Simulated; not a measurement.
# Simulated STM of Au(100)-p(2x2)-La surface alloy

Wanted: filled- and empty-state images of Au(100)-p(2x2)-La surface alloy.

Method: plane-wave DFT, PBE-D3(BJ), built-in PAW, in the first sound run; inputs show where later runs differ.

**1. Starting point**

The cell holds 16 atoms: 15 Au and 1 La. Its edges and angles: a = 5.770 Å, b = 5.770 Å, c = 24.556 Å, α = 90.0°, β = 90.0°, γ = 90.0°. Vacuum lies along c.

**2. Relaxing the slab**

The structure is relaxed first, because levels and dipoles at a surface follow the positions of the outer atoms.

Input file input.yaml:

```yaml
crystal:
  lattice:
    - [5.7699913345, 0.0, 0.0]
    - [0.0, 5.7699913345, 0.0]
    - [0.0, 0.0, 24.556]
  atoms:
    - { symbol: Au, position: [0.25, 0.25, 0.346147581] }
    - { symbol: Au, position: [0.25, 0.75, 0.346147581] }
    - { symbol: Au, position: [0.75, 0.25, 0.346147581] }
    - { symbol: Au, position: [0.75, 0.75, 0.346147581] }
    - { symbol: Au, position: [0.0, 0.0, 0.4292230005] }
    - { symbol: Au, position: [0.0, 0.5, 0.4292230005] }
    - { symbol: Au, position: [0.5, 0.0, 0.4292230005] }
    - { symbol: Au, position: [0.5, 0.5, 0.4292230005] }
    - { symbol: Au, position: [0.25, 0.25, 0.5122984199] }
    - { symbol: Au, position: [0.25, 0.75, 0.5122984199] }
    - { symbol: Au, position: [0.75, 0.25, 0.5122984199] }
    - { symbol: Au, position: [0.75, 0.75, 0.5122984199] }
    - { symbol: Au, position: [0.0, 0.0, 0.5953738394] }
    - { symbol: Au, position: [0.0, 0.5, 0.5953738394] }
    - { symbol: Au, position: [0.5, 0.0, 0.5953738394] }
    - { symbol: La, position: [0.5, 0.5, 0.653852419] }
kpoints:
  mp_grid: { grid: [5, 5, 1] }
hamiltonian:
  xc: pbe
  dispersion: d3bj
scf:
  occupations: { method: fermi_dirac, width: 0.1 }
  convergence: { dr2_threshold: 1.0e-08 }
efield:
  axis: 3
  dipole_correction: true
  ramp_position: 0.97
  ramp_width: 0.06
relax:
  f_tol: 0.015
  max_steps: 90
  constraints: [{ sites: [0, 1, 2, 3, 4, 5, 6, 7] }]
output:
  write_potential: true
  write_density: true
  volumetric_format: npy
```

On the command line:

```
> dft run input.yaml --threads 4 --pin off --max-ram 12288MiB --backend cpu --events-out ev --progress --plain --runs-dir out
```

Numbers of over 12 decimals in the logs are rounded to 6 here.

The program printed:

```text
Engine: dft, x86_64-unknown-linux-gnu
Pseudopotentials: kind: paw
Pseudopotential: Au, paw, valence charge 19, recommended cutoff 420 eV (normal), Au.paw
Pseudopotential: La, paw, valence charge 11, recommended cutoff 420 eV (normal), La.paw
Functional definition: PBE
  parameter kappa = 0.804
  parameter beta = 0.066725
  exchange = pbe_x(kappa = kappa, mu = beta*pi^2/3)
  correlation = pbe_c(beta = beta)
Crystal: 16 atoms, lattice volume = 817.538 Å³
Basis set: ecut = 420 eV, 16087 PW (Γ), exchange–correlation on 80×80×360 points (8 copies of the dense FFT grid, shifted against one another)
Bands: 178, of which v1, the nominal top of the filled ones, is band 148 counted from 1 (147 counted from 0)
Symmetry: 8 space group operations
Space group: P4mm (ITA 99), of the structure as read, at distance tolerance 9.4e-5 Å
k-points: 6 of 25
Non-local potential: Au, projectors of the file, l = 0: 3, l = 1: 2, l = 2: 2, l = 3: 1
Non-local potential: La, projectors of the file, l = 0: 3, l = 1: 2, l = 2: 2, l = 3: 3
PAW form: soft (Blöchl's): semilocal exchange-correlation on the pseudo side does not see the compensation charge
PAW one-centre angular grid: Au, 590 points (default); XC on 64 Gauss nodes
PAW one-centre angular grid: La, 590 points (default); XC on 64 Gauss nodes
Initial density: superposition of atomic densities (neutral atoms: chi_scale 0, normalization atom), corrected by the library's trained network
Initial wavefunctions: pseudopotential atomic-orbital guess
Functional: x = pbe(κ = 0.804, μ = 0.219515), c = pbe(β = 0.066725)
SCF iter   1: F=—  HF=-203495.346847 eV  |F-HF|=—  |Δ(HF+E_count)|=         —  Δρ=3.03e-3  dr2=7.69e-1  ethr=1.77e-3  p=0.491 e·Å  D=1.09e-1 V/Å  ΔV_dip=-2.67 eV  dr2_dipole=1.07e-1  V_vac-E_F(+/−)=2.01/4.68 eV  ⟨swp⟩=7.0  Hψ=4208  notcnv=0  defer=15
efield: sawtooth ramp at fractional position 0.9700 (set: `efield.ramp_position`, or a place that a band, a saddle search or an elastic batch's reference lends), width 0.0600; the density the first Hamiltonian is built on has a dipole p = 0.491 e·Å; the dipole correction subtracts the counter field D = 1.09e-1 V/Å, which shifts the + side's vacuum level by -2.67 eV against the − side's; the planar-averaged density in the ramp window peaks in size at 1.5e-5 e/Å³
preconditioner: auto → LDOS  [metal: Δε(μ)=0.063 eV  Ē_g=6.623 eV  σ=0.100 eV  W_gap=0.16  n_scr=150 (ndim 8)  ℏωp=17.1 eV  f_vac=0.584  D(μ)=7.40/eV (n_scr^D=30)  β→1.0]
SCF iter   2: F=—  HF=-203495.351336 eV  |F-HF|=—  |Δ(HF+E_count)|=   4.49e-3  Δρ=1.93e-3  dr2=1.55e-1  ethr=2.60e-4  p=0.577 e·Å  D=1.28e-1 V/Å  ΔV_dip=-3.14 eV  dr2_dipole=3.04e-2  V_vac-E_F(+/−)=2.07/5.20 eV  ⟨swp⟩=2.5  Hψ=1744  notcnv=0  defer=30
SCF iter   3: F=—  HF=-203495.335954 eV  |F-HF|=—  |Δ(HF+E_count)|=   1.54e-2  Δρ=6.66e-4  dr2=9.89e-3  ethr=5.25e-5  p=0.546 e·Å  D=1.21e-1 V/Å  ΔV_dip=-2.97 eV  dr2_dipole=3.52e-5  V_vac-E_F(+/−)=2.05/5.02 eV  ⟨swp⟩=2.0  Hψ=1655  notcnv=0  defer=30
SCF iter   4: F=—  HF=-203495.334639 eV  |F-HF|=—  |Δ(HF+E_count)|=   1.32e-3  Δρ=2.08e-4  dr2=7.30e-4  ethr=3.34e-6  p=0.554 e·Å  D=1.23e-1 V/Å  ΔV_dip=-3.01 eV  dr2_dipole=3.02e-7  V_vac-E_F(+/−)=2.04/5.06 eV  ⟨swp⟩=2.0  Hψ=1598  notcnv=0  defer=30
SCF iter   5: F=—  HF=-203495.334632 eV  |F-HF|=—  |Δ(HF+E_count)|=   6.83e-6  Δρ=6.32e-5  dr2=8.45e-5  ethr=2.47e-7  p=0.556 e·Å  D=1.23e-1 V/Å  ΔV_dip=-3.02 eV  dr2_dipole=4.58e-6  V_vac-E_F(+/−)=2.03/5.06 eV  ⟨swp⟩=2.8  Hψ=1827  notcnv=0  defer=30
SCF iter   6: F=—  HF=-203495.334602 eV  |F-HF|=—  |Δ(HF+E_count)|=   3.00e-5  Δρ=2.67e-5  dr2=1.83e-5  ethr=2.85e-8  p=0.558 e·Å  D=1.23e-1 V/Å  ΔV_dip=-3.03 eV  dr2_dipole=2.94e-6  V_vac-E_F(+/−)=2.03/5.06 eV  ⟨swp⟩=2.0  Hψ=1626  notcnv=0  defer=30
SCF iter   7: F=—  HF=-203495.334085 eV  |F-HF|=—  |Δ(HF+E_count)|=   5.18e-4  Δρ=1.64e-5  dr2=5.26e-6  ethr=6.18e-9  p=0.559 e·Å  D=1.24e-1 V/Å  ΔV_dip=-3.04 eV  dr2_dipole=1.23e-6  V_vac-E_F(+/−)=2.02/5.06 eV  ⟨swp⟩=2.0  Hψ=1649  notcnv=0  defer=30
SCF iter   8: F=—  HF=-203495.334084 eV  |F-HF|=—  |Δ(HF+E_count)|=   2.31e-7  Δρ=4.50e-6  dr2=3.99e-7  ethr=1.78e-9  p=0.560 e·Å  D=1.24e-1 V/Å  ΔV_dip=-3.04 eV  dr2_dipole=9.00e-8  V_vac-E_F(+/−)=2.02/5.06 eV  ⟨swp⟩=2.0  Hψ=1620  notcnv=0  defer=30
SCF iter   9: F=—  HF=-203495.334084 eV  |F-HF|=—  |Δ(HF+E_count)|=   8.06e-8  Δρ=1.78e-6  dr2=3.80e-8  ethr=1.35e-10  p=0.560 e·Å  D=1.24e-1 V/Å  ΔV_dip=-3.04 eV  dr2_dipole=3.07e-9  V_vac-E_F(+/−)=2.01/5.06 eV  ⟨swp⟩=2.0  Hψ=1626  notcnv=0  defer=30
SCF iter  10: F=—  HF=-203495.334084 eV  |F-HF|=—  |Δ(HF+E_count)|=   6.49e-8  Δρ=8.89e-7  dr2=1.46e-8  ethr=3.38e-12  p=0.560 e·Å  D=1.24e-1 V/Å  ΔV_dip=-3.04 eV  dr2_dipole=1.97e-10  V_vac-E_F(+/−)=2.01/5.06 eV  ⟨swp⟩=10.5  Hψ=7870  notcnv=0
SCF iter  11: F=-203495.334084 eV  HF=-203495.334084 eV  |F-HF|=1.69e-9  |Δ(HF+E_count)|=   5.15e-9  Δρ=3.42e-7  dr2=2.22e-9  ethr=3.38e-12  p=0.560 e·Å  D=1.24e-1 V/Å  ΔV_dip=-3.04 eV  dr2_dipole=2.70e-11  V_vac-E_F(+/−)=2.01/5.06 eV  ⟨swp⟩=9.5  Hψ=7233  notcnv=0
SCF 1 converged in 11 iterations: F = -203495.334084 eV  dr2 = 2.22e-9
  greatest PAW one-centre occupation: 1.000 electrons in one spin orbital (limit 2), on the Au atom at site 14 (counted from 0), in its partial waves of l = 0
relax step   1: F+E_penalty+E_count = -203495.33408445 eV  Δ(F+E_penalty+E_count) = +0.000e0 eV  max|allowed force component| = 2.048e0 eV/Å  Δτ_max = 0.0000 Å  (11 SCF iters, accepted)
Initial density: handed on by an earlier stage of this run
Initial wavefunctions: those handed on with the density
iter 1 solved again at ethr=2.28e-5 eV; its pass at ethr=3.10e-3 eV (dr2=6.75e-2 eV) is discarded
SCF iter   1: F=—  HF=-203495.846681 eV  |F-HF|=—  |Δ(HF+E_count)|=         —  Δρ=2.66e-3  dr2=9.24e-2  ethr=2.28e-5  p=0.560 e·Å  D=1.24e-1 V/Å  ΔV_dip=-3.04 eV  dr2_dipole=1.50e-2  V_vac-E_F(+/−)=2.03/5.07 eV  ⟨swp⟩=2.0  Hψ=3975  notcnv=0  defer=31
efield: sawtooth ramp at fractional position 0.9700 (set: `efield.ramp_position`, or a place that a band, a saddle search or an elastic batch's reference lends), width 0.0600; the density the first Hamiltonian is built on has a dipole p = 0.560 e·Å; the dipole correction subtracts the counter field D = 1.24e-1 V/Å, which shifts the + side's vacuum level by -3.04 eV against the − side's; the planar-averaged density in the ramp window peaks in size at 2.1e-5 e/Å³
[...]
relax step   5: F+E_penalty+E_count = -203496.40438938 eV  Δ(F+E_penalty+E_count) = -7.263e-2 eV  max|allowed force component| = 7.469e-2 eV/Å  Δτ_max = 0.2000 Å  (10 SCF iters, accepted)
[...]
relax step   6: F+E_penalty+E_count = -203496.40723090 eV  Δ(F+E_penalty+E_count) = -2.842e-3 eV  max|allowed force component| = 2.535e-2 eV/Å  Δτ_max = 0.0629 Å  (9 SCF iters, accepted)
SCF iter   1: F=—  HF=-203496.408487 eV  |F-HF|=—  |Δ(HF+E_count)|=         —  Δρ=3.73e-4  dr2=1.13e-3  ethr=3.92e-6  p=0.315 e·Å  D=6.96e-2 V/Å  ΔV_dip=-1.71 eV  dr2_dipole=2.31e-8  V_vac-E_F(+/−)=3.37/5.08 eV  ⟨swp⟩=3.2  Hψ=2448  notcnv=0  defer=38
efield: sawtooth ramp at fractional position 0.9700 (set: `efield.ramp_position`, or a place that a band, a saddle search or an elastic batch's reference lends), width 0.0600; the density the first Hamiltonian is built on has a dipole p = 0.315 e·Å; the dipole correction subtracts the counter field D = 6.96e-2 V/Å, which shifts the + side's vacuum level by -1.71 eV against the − side's; the planar-averaged density in the ramp window peaks in size at 2.1e-5 e/Å³
preconditioner: auto → LDOS  [metal: Δε(μ)=0.230 eV  Ē_g=7.251 eV  σ=0.100 eV  W_gap=0.46  n_scr=150 (ndim 8)  ℏωp=17.1 eV  f_vac=0.595  D(μ)=6.53/eV (n_scr^D=20)  β→1.0]
SCF iter   2: F=—  HF=-203496.408516 eV  |F-HF|=—  |Δ(HF+E_count)|=   2.95e-5  Δρ=2.55e-4  dr2=1.65e-3  ethr=3.82e-7  p=0.314 e·Å  D=6.94e-2 V/Å  ΔV_dip=-1.70 eV  dr2_dipole=1.77e-4  V_vac-E_F(+/−)=3.37/5.08 eV  ⟨swp⟩=2.3  Hψ=2100  notcnv=0  defer=37
SCF iter   3: F=—  HF=-203496.408219 eV  |F-HF|=—  |Δ(HF+E_count)|=   2.97e-4  Δρ=5.70e-5  dr2=4.78e-5  ethr=3.82e-7  p=0.314 e·Å  D=6.95e-2 V/Å  ΔV_dip=-1.71 eV  dr2_dipole=4.09e-6  V_vac-E_F(+/−)=3.37/5.08 eV  ⟨swp⟩=2.0  Hψ=1655  notcnv=0  defer=37
SCF iter   4: F=—  HF=-203496.408153 eV  |F-HF|=—  |Δ(HF+E_count)|=   6.66e-5  Δρ=4.71e-5  dr2=3.38e-5  ethr=1.61e-8  p=0.314 e·Å  D=6.95e-2 V/Å  ΔV_dip=-1.71 eV  dr2_dipole=1.65e-7  V_vac-E_F(+/−)=3.37/5.08 eV  ⟨swp⟩=3.0  Hψ=2405  notcnv=0  defer=37
SCF iter   5: F=—  HF=-203496.408162 eV  |F-HF|=—  |Δ(HF+E_count)|=   9.02e-6  Δρ=9.44e-6  dr2=1.77e-6  ethr=1.14e-8  p=0.314 e·Å  D=6.95e-2 V/Å  ΔV_dip=-1.71 eV  dr2_dipole=1.47e-7  V_vac-E_F(+/−)=3.37/5.08 eV  ⟨swp⟩=2.0  Hψ=1536  notcnv=0  defer=37
SCF iter   6: F=—  HF=-203496.407522 eV  |F-HF|=—  |Δ(HF+E_count)|=   6.40e-4  Δρ=2.47e-6  dr2=1.44e-7  ethr=5.98e-10  p=0.314 e·Å  D=6.95e-2 V/Å  ΔV_dip=-1.71 eV  dr2_dipole=2.90e-8  V_vac-E_F(+/−)=3.37/5.08 eV  ⟨swp⟩=2.0  Hψ=1664  notcnv=0  defer=37
SCF iter   7: F=-203496.407522 eV  HF=-203496.407522 eV  |F-HF|=1.22e-8  |Δ(HF+E_count)|=   8.38e-9  Δρ=7.56e-7  dr2=5.64e-9  ethr=3.38e-12  p=0.314 e·Å  D=6.95e-2 V/Å  ΔV_dip=-1.71 eV  dr2_dipole=5.08e-10  V_vac-E_F(+/−)=3.37/5.08 eV  ⟨swp⟩=9.0  Hψ=8247  notcnv=0
SCF 7 converged in 7 iterations: F = -203496.407522 eV  dr2 = 5.64e-9
relax step   7: F+E_penalty+E_count = -203496.40752159 eV  Δ(F+E_penalty+E_count) = -2.907e-4 eV  max|allowed force component| = 9.695e-3 eV/Å  Δτ_max = 0.0182 Å  (7 SCF iters, accepted)
NSCF: frozen V_eff on 6 k-points
the band table was solved once a step of the walk had ended and its energy, with any forces and stress, was formed, with the checks that follow a solve (4793 applications of the Hamiltonian). They found nothing against the state; the energy, forces and stress were not computed again (output.eigenvalues in the input reference)
WARN: The output density's exchange-correlation potential varies sharply where the density is thin. Do not read a vacuum level from v_tot or v_xc, or from such a field of the output density. On a cell that repeats whose density bears no net charge and no dipole along the vacuum's axis use v_es (v_loc + v_h of the components); under efield.dipole_correction with no amplitude use v_es + v_field, which holds any externa [...]
SCF converged after 7 iterations
Free energy (F): -203496.407522 eV
Harris-Foulkes:  -203496.407522 eV  (|F-HF|=1.22e-8)
Internal energy: -203496.194759 eV  (E = F + TS)
E sigma→0 (E₀):  -203496.301140 eV
Entropy (-TS):   -0.212762 eV (-13.298 meV/atom)
Fermi energy:    4.251913 eV
Dipole field:    D = 0.069551 V/Å  (p = 0.314232 e·Å, saw-weighted, corrected)
Work function:   Φ+ = 3.3706 eV   Φ− = 5.0785 eV
Levels:          The Fermi level and band energies are counted from a zero that moves with the ramp; work functions are not
--- Per-component energies (eV) ---
  E_band       = -7849.528733
  E_kinetic    = 9260.405510
  E_local      = -459486.925424  (includes V_loc(G=0)·N_el)
  E_nonlocal   = 1206.884820
  E_hartree    = 225457.194923
  E_xc         = -3554.393157
  E_vxc        = -4268.464867  (∫ρ·V_xc dr)
  E_paw        = -151018.321655  (= ΣΔE_a)
  E_vpaw       = -5490.842192  (= ΣTr[D̂ρ^β])
  E_aug_tail   = 0.021708  (compensation charges beyond the density's cutoff)
  E_efield     = 0.010928  (sawtooth field / dipole correction)
  E_vefield    = 15.028762  (∫n·V_field dr)
  E_ewald      = 174646.500057
  E_disp       = -7.572469  (pairwise vdW)
  E_smearing   = -0.212762  (= −TS)
  E_closure    = 0.000000  (closes the sum)
  Σ components = -203496.407522   (vs F -203496.407522, Δ=0.00e0)
--- Forces (eV/Å), atoms counted from 1 ---
  atom   1  Au    -0.04591252    -0.04591252    -0.17573963
  atom   2  Au    -0.04591252     0.04591252    -0.17573963
  atom   3  Au     0.04591252    -0.04591252    -0.17573963
  atom   4  Au     0.04591252     0.04591252    -0.17573963
  atom   5  Au     0.00000000     0.00000000     0.16334163
  atom   6  Au     0.00000000     0.00000000     0.16322693
  atom   7  Au     0.00000000     0.00000000     0.16322693
  atom   8  Au     0.00000000     0.00000000     0.18859175
  atom   9  Au    -0.00003848    -0.00003848     0.00142569
  atom  10  Au    -0.00003848     0.00003848     0.00142569
  atom  11  Au     0.00003848    -0.00003848     0.00142569
  atom  12  Au     0.00003848     0.00003848     0.00142569
  atom  13  Au     0.00000000     0.00000000     0.00465493
  atom  14  Au    -0.00000000     0.00000000     0.00223113
  atom  15  Au     0.00000000     0.00000000     0.00223113
  atom  16  La     0.00000000     0.00000000     0.00969515
  max |Σ_I F_I| component: 5.62e-5 eV/Å
--- Band table (eV; the first three rows and the last of 6) ---
  k-point 0: bands = [... 144 lower, 3.8737, 4.0530, 4.0530, 4.3905, 4.3966, 4.4060, 4.4060, 4.6857, ... 26 higher]
  k-point 1: bands = [... 144 lower, 3.5052, 3.7574, 4.2820, 4.2870, 4.5901, 4.7310, 4.8586, 5.3844, ... 26 higher]
  k-point 2: bands = [... 144 lower, 3.0325, 4.0412, 4.2855, 4.5312, 4.7701, 4.9021, 5.2788, 5.3095, ... 26 higher]
  k-point 5: bands = [... 144 lower, 2.6126, 2.6852, 3.2895, 3.5234, 3.7993, 4.2902, 4.9520, 5.0864, ... 26 higher]
--- Relaxed structure (7 steps of the walk, 7 accepted, 0 SCFs on fresh bases) ---
  F+E_penalty+E_count = -203496.40752159 eV   max|allowed force component| = 9.695e-3 eV/Å
  atoms:
    - { symbol: Au, position: [0.25, 0.25, 0.346148] }
    - { symbol: Au, position: [0.25, 0.75, 0.346148] }
    - { symbol: Au, position: [0.75, 0.25, 0.346148] }
    - { symbol: Au, position: [0.75, 0.75, 0.346148] }
    - { symbol: Au, position: [0.0, 0.0, 0.4292230005] }
    - { symbol: Au, position: [0.0, 0.5, 0.4292230005] }
    - { symbol: Au, position: [0.5, 0.0, 0.4292230005] }
    - { symbol: Au, position: [0.5, 0.5, 0.4292230005] }
    - { symbol: Au, position: [0.252102, 0.252102, 0.514774] }
    - { symbol: Au, position: [0.252102, 0.747898, 0.514774] }
    - { symbol: Au, position: [0.747898, 0.252102, 0.514774] }
    - { symbol: Au, position: [0.747898, 0.747898, 0.514774] }
    - { symbol: Au, position: [0, 0.0, 0.604936] }
    - { symbol: Au, position: [0, 0.5, 0.600929] }
    - { symbol: Au, position: [0.5, 0.0, 0.600929] }
    - { symbol: La, position: [0.5, 0.5, 0.621195] }
```

Run time: 2.3 min. Hardware: 4 threads of Intel Xeon Platinum 8223CL at 3.00GHz (Skylake/Cascade Lake), shared host; peak memory 3.1 GiB.

Step by step:

| step | energy less that of the first step (eV) | largest force component (eV/Å) |
| --- | --- | --- |
| 1 | 0.0000 | 2.0479 |
| 2 | -0.5059 | 1.5906 |
| 3 | -0.8151 | 1.0872 |
| 4 | -0.9977 | 0.5868 |
| 5 | -1.0703 | 0.0747 |
| 6 | -1.0731 | 0.0253 |
| 7 | -1.0734 | 0.0097 |

The run keeps the 8 symmetry operations that it works with, so distortions that break them were not tested.

The atoms that moved most (Å):

```csv
atom,dx,dy,dz,length
La16,0.000,0.000,-0.802,0.802
Au13,0.000,0.000,0.235,0.235
Au14,0.000,0.000,0.136,0.136
Au15,0.000,0.000,0.136,0.136
Au9,0.012,0.012,0.061,0.063
Au10,0.012,-0.012,0.061,0.063
Au11,-0.012,0.012,0.061,0.063
Au12,-0.012,-0.012,0.061,0.063
```

Numbers from this step:

| Quantity | Value |
| --- | --- |
| energy at zero smearing | -203496.3011 eV |
| work function, upper face | 3.371 eV |
| work function, lower face | 5.078 eV |
| dipole along the normal | 0.3142 e·Å |
| step between the vacuum levels | -1.708 eV |

The relaxation took 7 steps and lowered the energy by 1.1 eV; the largest force on the free atoms ends at 0.0097 eV/Å.

The work function of the upper face is 3.37 eV.

(Continued in part 2 of 3.)

[Logs are printed without paths, hosts, clocks, repeated set-up lines and the standing remarks that a program may print on its own settings, such as how far it seeks lower states.]

[Hosts, paths, dates, database ids (printed as entryN), source tags and the programs' standing remarks are cut or masked in the printed files.]
